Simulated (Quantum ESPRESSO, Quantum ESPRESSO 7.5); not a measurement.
**1T-HfSSe, 1 layer against a metal electrode, stepped through the charge of the slab**

Wanted: a table for 1T-HfSSe, 1 layer against a metal electrode against the charge of the slab, and what can be fitted to it.

Program: Quantum ESPRESSO 7.5. Level of theory: plane-wave DFT, PBE, GBRV ultrasoft pseudopotentials (geometry by pw.x at PBE-D3(BJ), GBRV ultrasoft). Results are calculated unless marked as measured.

## Step 1: Set-up

The cell holds 3 atoms: 1 Se, 1 Hf and 1 S. Cell: a = 3.700 Å, b = 3.700 Å, c = 19.362 Å, α = 90.0°, β = 90.0°, γ = 120.0°. It derives from HfSSe. Vacuum lies along c.

Set-up: The slab is relaxed neutral under PBE-D3(BJ), then held. ESM with bc3: vacuum below and a metal electrode about 6 Å above the top atoms. Fermi-Dirac smearing of 0.004 Ry and a dense mesh. Charges are set per cell from the starting area.

Members 2, 3, 4.5, 6, 7 and 8 took the same steps and show in the table alone.

This sheet is a model structure: its symmetry is held, and its stability is not tested here.

## Step 2: Relaxing cell and ions of the reference

What the set-up leaves free in this member is relaxed.

Contents of ref.relax.in:

```
&control
  prefix = 'ref.relax'
  outdir = './out'
  pseudo_dir = './pseudo'
  nstep = 80
  forc_conv_thr = 0.0004
  calculation = 'vc-relax'
  etot_conv_thr = 1e-06
/
&system
  ibrav = 0
  nat = 3
  ntyp = 3
  ecutwfc = 50
  ecutrho = 250
  vdw_corr = 'grimme-d3'
  dftd3_version = 4
  occupations = 'smearing'
  smearing = 'fd'
  degauss = 0.004
/
&electrons
  conv_thr = 1e-09
  mixing_beta = 0.4
  electron_maxstep = 120
  mixing_mode = 'plain'
/
&ions
/
&cell
  cell_dofree = '2Dxy'
  press_conv_thr = 0.3
/
ATOMIC_SPECIES
  Se  78.9710  se_pbe_v1.uspp.F.UPF
  Hf  178.4900  hf_pbe_v1.uspp.F.UPF
  S   32.0600  s_pbe_v1.4.uspp.F.UPF
CELL_PARAMETERS angstrom
  3.70000000000000 0.00000000000000 0.00000000000000
  -1.85000000000000 3.20429399400242 0.00000000000000
  0.00000000000000 0.00000000000000 19.36212157517727
ATOMIC_POSITIONS crystal
  Se  0.666666666700 0.333333333300 0.413177862195
  Hf  0.000000000000 0.000000000000 0.506267492267
  S   0.333333333300 0.666666666700 0.586822137805
K_POINTS automatic
  12 12 1 0 0 0
```

Command:

```sh
> OMP_NUM_THREADS=1 mpirun -n 4 pw.x -nk 4 -in ref.relax.in > ref.relax.out
```

The program printed:

```text
Program PWSCF v.7.5 starts
[citation notice left out]

     Parallel version (MPI & OpenMP), running on       4 processor cores
     Number of MPI processes:                 4
     Threads/MPI process:                     1

     MPI processes distributed on     1 nodes
[...]
Current dimensions of program PWSCF are:
     Max number of different atomic species (ntypx) = 10
     Max number of k-points (npk) =  40000
     Max angular momentum in pseudopotentials (lmaxx) =  4
     Message from routine setup:
     using ibrav=0 with symmetry is DISCOURAGED, use correct ibrav instead

     K-points division:     npool     =       4
     Subspace diagonalization in iterative solution of the eigenvalue problem:
     a serial algorithm will be used

     G-vector sticks info
     --------------------
     sticks:   dense  smooth     PW     G-vecs:    dense   smooth      PW
     Sum         847     673    199               103559    73989   11867

     Using Slab Decomposition

     bravais-lattice index     =            0
     lattice parameter (alat)  =       6.9920  a.u.
     unit-cell volume          =    1549.1149 (a.u.)^3
     number of atoms/cell      =            3
     number of atomic types    =            3
     number of electrons       =        24.00
     number of Kohn-Sham states=           16
     kinetic-energy cutoff     =      50.0000  Ry
     charge density cutoff     =     250.0000  Ry
     scf convergence threshold =      1.0E-09
     mixing beta               =       0.4000
     number of iterations used =            8  plain     mixing
     energy convergence thresh.=      1.0E-06
     force convergence thresh. =      4.0E-04
     press convergence thresh. =      3.0E-01
     Exchange-correlation=  SLA  PW   PBX  PBC
                           (   1   4   3   4   0   0   0)
     nstep                     =           80

     celldm(1)=   6.991987  celldm(2)=   0.000000  celldm(3)=   0.000000
     celldm(4)=   0.000000  celldm(5)=   0.000000  celldm(6)=   0.000000

     crystal axes: (cart. coord. in units of alat)
               a(1) = (   1.000000   0.000000   0.000000 )
               a(2) = (  -0.500000   0.866025   0.000000 )
               a(3) = (   0.000000   0.000000   5.233006 )

     reciprocal axes: (cart. coord. in units 2 pi/alat)
               b(1) = (  1.000000  0.577350 -0.000000 )
               b(2) = (  0.000000  1.154701  0.000000 )
               b(3) = (  0.000000 -0.000000  0.191095 )

     PseudoPot. # 1 for Se read from file:
     ./pseudo/se_pbe_v1.uspp.F.UPF
     Pseudo is Ultrasoft + core correction, Zval =  6.0
     Generated by new atomic code, or converted to UPF format
     Using radial grid of  877 points,  6 beta functions with:
                l(1) =   0
                l(2) =   0
                l(3) =   1
                l(4) =   1
                l(5) =   2
                l(6) =   2
     Q(r) pseudized with  8 coefficients,  rinner =    1.300   1.300   1.300
                                                       1.300   1.300

     PseudoPot. # 2 for Hf read from file:
     ./pseudo/hf_pbe_v1.uspp.F.UPF
     Pseudo is Ultrasoft + core correction, Zval = 12.0
     Generated by new atomic code, or converted to UPF format
     Using radial grid of  921 points,  8 beta functions with:
                l(1) =   0
                l(2) =   0
                l(3) =   0
                l(4) =   1
                l(5) =   1
                l(6) =   2
                l(7) =   2
                l(8) =   3
     Q(r) pseudized with  6 coefficients,  rinner =    1.200   1.200   1.200
                                                       1.200   1.200   1.200
                                                       1.200

     PseudoPot. # 3 for S  read from file:
     ./pseudo/s_pbe_v1.4.uspp.F.UPF
     Pseudo is Ultrasoft + core correction, Zval =  6.0
     Generated by new atomic code, or converted to UPF format
     Using radial grid of  907 points,  6 beta functions with:
                l(1) =   0
                l(2) =   0
                l(3) =   1
                l(4) =   1
                l(5) =   2
                l(6) =   2
     Q(r) pseudized with  8 coefficients,  rinner =    1.300   1.300   1.300
                                                       1.300   1.300

     atomic species   valence    mass     pseudopotential
     Se                6.00    78.97100     Se( 1.00)
     Hf               12.00   178.49000     Hf( 1.00)
     S                 6.00    32.06000     S ( 1.00)

      6 Sym. Ops. (no inversion) found

   Cartesian axes

     site n.     atom                  positions (alat units)
         1        Se     tau(   1) = (   0.5000000   0.2886751   2.1621622  )
         2        Hf     tau(   2) = (   0.0000000   0.0000000   2.6493007  )
         3        S      tau(   3) = (  -0.0000000   0.5773503   3.0708437  )

     --------------------------------------------
     DFT-D3 Dispersion Correction (3-body terms):
     --------------------------------------------
       Reference C6 values for interpolation:

         atom   Coordination number   C6
         S          0.000           268.01
         S          0.995           261.99
         S          1.990           251.62
         Se         0.000           427.35
         Se         0.990           427.57
         Se         1.981           421.05
         Hf         0.000          2882.48
         Hf         1.925          1560.77
         Hf         3.884           841.95

       Values used:

         atom   Coordination number  R0_AB[au]  C6      C8
         Se         3.115            3.332    421.05  29958.36
         Hf         8.499            4.011    841.95 170130.07
         S          3.038            3.128    251.62  12327.26

         Molecular C6 ( Ry / a.u.^6 ) =      4269.07

     number of k points=    19  Fermi-Dirac smearing, width (Ry)=  0.0040
                       cart. coord. in units 2pi/alat
        k(    1) = (   0.0000000   0.0000000   0.0000000), wk =   0.0138889
        k(    2) = (   0.0000000   0.0962250   0.0000000), wk =   0.0833333
        k(    3) = (   0.0000000   0.1924501   0.0000000), wk =   0.0833333
        k(    4) = (   0.0000000   0.2886751   0.0000000), wk =   0.0833333
        k(    5) = (   0.0000000   0.3849002   0.0000000), wk =   0.0833333
        k(    6) = (   0.0000000   0.4811252   0.0000000), wk =   0.0833333
        k(    7) = (   0.0000000  -0.5773503   0.0000000), wk =   0.0416667
        k(    8) = (   0.0833333   0.1443376   0.0000000), wk =   0.0833333
[...]
xc contribution           =    -113.80944439 Ry
     ewald contribution        =     217.44749976 Ry
     DFT-D3 Dispersion         =      -0.05186715 Ry

     convergence has been achieved in   9 iterations

     negative rho (up, down):  1.168E-01 0.000E+00

     Forces acting on atoms (cartesian axes, Ry/au):

     atom    1 type  1   force =     0.00000000    0.00000000    0.03751755
     atom    2 type  2   force =     0.00000000    0.00000000   -0.00094422
     atom    3 type  3   force =     0.00000000    0.00000000   -0.03657333

     Total force =     0.052403     Total SCF correction =     0.000030

     Computing stress (Cartesian axis) and pressure

     negative rho (up, down):  1.168E-01 0.000E+00
          total   stress  (Ry/bohr**3)                   (kbar)     P=      -13.45
  -0.00006483   0.00000000   0.00000000           -9.54        0.00        0.00
   0.00000000  -0.00006483   0.00000000            0.00       -9.54        0.00
   0.00000000   0.00000000  -0.00014459            0.00        0.00      -21.27

     Energy error            =      8.0E-03 Ry
     Gradient error          =      3.8E-02 Ry/Bohr
     Cell gradient error     =      9.5E+00 kbar

     number of scf cycles    =   3
     number of bfgs steps    =   2

     enthalpy           old  =    -227.0275323675 Ry
     enthalpy           new  =    -227.0355460551 Ry

     CASE: enthalpy          _new < enthalpy          _old

     new trust radius        =       0.1170138808 bohr
     new conv_thr            =       0.0000000009 Ry

     new unit-cell volume =   1511.55334 a.u.^3 (   223.98910 Ang^3 )
     density =      2.14636 g/cm^3

CELL_PARAMETERS (angstrom)
   3.654867622   0.000000000   0.000000000
  -1.827433811   3.165208208   0.000000000
   0.000000000   0.000000000  19.362121575

ATOMIC_POSITIONS (crystal)
Se               0.6666666667        0.3333333333        0.4204461631
Hf               0.0000000000        0.0000000000        0.5060274632
S                0.3333333333        0.6666666667        0.5797938660

[...]
NEW-OLD atomic charge density approx. for the potential
     New effective cutoffs (rho, wfc):  255.84   51.23

     Check: negative core charge=   -0.000004

     negative rho (up, down):  1.166E-01 0.000E+00

     total cpu time spent up to now is       78.9 secs

     per-process dynamical memory:   113.9 Mb

[...]
!    total energy              =    -227.04128034 Ry
[...]
Total force =     0.011142     Total SCF correction =     0.000044
[...]
number of bfgs steps    =   3
[...]
new trust radius        =       0.0275081345 bohr
[...]
!    total energy              =    -227.04149358 Ry
[...]
Total force =     0.001625     Total SCF correction =     0.000017
[...]
number of bfgs steps    =   4
[...]
new trust radius        =       0.0039688999 bohr
[...]
!    total energy              =    -227.04152936 Ry
[...]
Total force =     0.001118     Total SCF correction =     0.000004
[...]
number of bfgs steps    =   5
[...]
WARNING: bfgs curvature condition failed, Theta= 0.881
     new trust radius        =       0.0043657899 bohr
[...]
!    total energy              =    -227.04156380 Ry
[...]
Total force =     0.000880     Total SCF correction =     0.000008
[...]
number of bfgs steps    =   6
[...]
new trust radius        =       0.0065486848 bohr
[...]
!    total energy              =    -227.04160919 Ry
[...]
Total force =     0.000757     Total SCF correction =     0.000016
[...]
number of bfgs steps    =   7
[...]
new trust radius        =       0.0098230273 bohr
[...]
!    total energy              =    -227.04166432 Ry
[...]
Total force =     0.000660     Total SCF correction =     0.000006
[...]
number of bfgs steps    =   8
[...]
new trust radius        =       0.0147345409 bohr
[...]
!    total energy              =    -227.04171782 Ry
[...]
Total force =     0.000501     Total SCF correction =     0.000003
[...]
number of bfgs steps    =   9
[...]
new trust radius        =       0.0147576669 bohr
[...]
Self-consistent Calculation

     iteration #  1     ecut=    50.00 Ry     beta= 0.40
     Davidson diagonalization with overlap
     ethr =  1.00E-06,  avg # of iterations =  3.0

     Threshold (ethr) on eigenvalues was too large:
     Diagonalizing with lowered threshold

     Davidson diagonalization with overlap
     ethr =  4.22E-08,  avg # of iterations =  4.0

     negative rho (up, down):  1.168E-01 0.000E+00

     total cpu time spent up to now is      232.1 secs

     total energy              =    -227.04173444 Ry
     estimated scf accuracy    <       0.00000514 Ry

[...]
iteration #  9     ecut=    50.00 Ry     beta= 0.40
[...]
negative rho (up, down):  1.168E-01 0.000E+00

[...]
End of self-consistent calculation

          k = 0.0000 0.0000 0.0000 (  9173 PWs)   bands (ev):

   -63.9674 -32.6166 -32.5309 -32.5309 -14.8479 -13.6209  -6.0492  -4.4283
    -4.4283  -2.8522  -1.5735  -1.5735   0.0583   0.0583   0.6420   2.8857

          k =-0.0000 0.0968 0.0000 (  9223 PWs)   bands (ev):

   -63.9671 -32.6144 -32.5422 -32.5335 -14.7728 -13.6179  -5.9621  -4.6278
    -4.3954  -2.6943  -2.1425  -1.7986   0.0814   0.3275   0.8366   3.0544

          k =-0.0000 0.1936 0.0000 (  9215 PWs)   bands (ev):

   -63.9661 -32.6083 -32.5729 -32.5404 -14.5619 -13.6086  -5.7298  -4.9829
    -4.3185  -3.2552  -2.4197  -2.1956  -0.1041   0.8377   1.1981   2.7280

          k =-0.0000 0.2904 0.0000 (  9244 PWs)   bands (ev):

   -63.9648 -32.6153 -32.5991 -32.5499 -14.2616 -13.5873  -5.5895  -5.1542
    -4.2546  -4.1785  -2.5058  -2.4877  -0.3923   1.3022   1.5130   2.8990

          k =-0.0000 0.3872 0.0000 (  9250 PWs)   bands (ev):

   -63.9635 -32.6561 -32.5911 -32.5593 -13.9688 -13.5263  -5.9669  -5.0946
    -4.4335  -4.2519  -2.8273  -2.6585  -0.6284   1.6558   1.8132   3.5406

          k =-0.0000 0.4840 0.0000 (  9248 PWs)   bands (ev):

   -63.9625 -32.6860 -32.5849 -32.5662 -13.8151 -13.3924  -6.4532  -5.0640
    -4.2899  -4.2546  -3.1454  -2.6975  -0.7603   1.9110   2.0437   3.8907

[...]
the Fermi energy is    -1.2170 ev

!    total energy              =    -227.04173584 Ry
     estimated scf accuracy    <          1.9E-12 Ry
     smearing contrib. (-TS)   =      -0.00000281 Ry
     internal energy E=F+TS    =    -227.04173304 Ry

     The total energy is F=E-TS. E is the sum of the following terms:
     one-electron contribution =    -674.75471493 Ry
     hartree contribution      =     337.21917643 Ry
     xc contribution           =    -113.91054261 Ry
     ewald contribution        =     224.45716267 Ry
     DFT-D3 Dispersion         =      -0.05281460 Ry

     convergence has been achieved in   9 iterations

     negative rho (up, down):  1.168E-01 0.000E+00

     Forces acting on atoms (cartesian axes, Ry/au):

     atom    1 type  1   force =     0.00000000   -0.00000000    0.00010353
     atom    2 type  2   force =     0.00000000    0.00000000   -0.00020059
     atom    3 type  3   force =    -0.00000000    0.00000000    0.00009707

     Total force =     0.000246     Total SCF correction =     0.000005

     Computing stress (Cartesian axis) and pressure

     negative rho (up, down):  1.168E-01
```

It took 5 min on 4 MPI ranks of AMD EPYC 7R13 (Zen 3), shared host; peak memory 1.2 GiB; 20 min of CPU time.

Relaxation path:

| step | energy less that of the first step (eV) | largest force (eV/Å) | volume (Å³) |
| --- | --- | --- | --- |
| 1 | 0.0000 | 1.8234 | 229.56 |
| 2 | -0.1353 | 1.4329 | 227.99 |
| 3 | -0.2443 | 0.9646 | 226.33 |
| 4 | -0.3224 | 0.2142 | 223.99 |
| 5 | -0.3253 | 0.0337 | 223.70 |
| 6 | -0.3258 | 0.0234 | 223.92 |
| 7 | -0.3262 | 0.0172 | 224.18 |
| 8 | -0.3268 | 0.0151 | 224.55 |
| 9 | -0.3276 | 0.0138 | 225.12 |
| 10 | -0.3283 | 0.0094 | 225.97 |
| 11 | -0.3286 | 0.0052 | 226.83 |
| 12 | -0.3286 | 0.0026 | 226.84 |
| 13 | -0.3291 | 0.0033 | 226.84 |

| cell as run | before | after | change |
| --- | --- | --- | --- |
| a (Å) | 3.700 | 3.678 | -0.6 % |
| b (Å) | 3.700 | 3.678 | -0.6 % |

The atoms that moved most (Å, along periodic axes as changes of fractional coordinates times the final cell, across vacuum about the mean position):

| atom | dx | dy | dz | length |
| --- | --- | --- | --- | --- |
| Se1 | 0.000 | 0.000 | 0.167 | 0.167 |
| S3 | 0.000 | 0.000 | -0.165 | 0.165 |

The relaxed structure:

```xyz
3
Lattice="3.6780 0.0000 0.0000 -1.8390 3.1853 0.0000 0.0000 0.0000 19.3621" Properties=species:S:1:pos:R:3
Se    1.8390    1.0618    8.1674
Hf    0.0000    0.0000    9.7997
S     0.0000    2.1235   11.1974
```

 The last row is no step: it is a fresh SCF in the final cell with a new plane-wave basis, -1 meV from the row before.

Read from the output:

```
free energy  : -3089.0607 eV
Fermi energy : -1.218 eV
```

(Part 1 of 3 ends here.)

[Logs are printed without paths, hosts, clocks, repeated set-up lines and the standing remarks that a program may print on its own settings, such as how far it seeks lower states.]

[Hosts, paths, dates, database ids (printed as entryN), source tags and the programs' standing remarks are cut or masked in the printed files.]

[Maps of the electrostatic potential energy from the unnamed code leave out the sawtooth potential of an applied field or a dipole correction, so their vacuum need not be flat; planar profiles and work functions include it.]
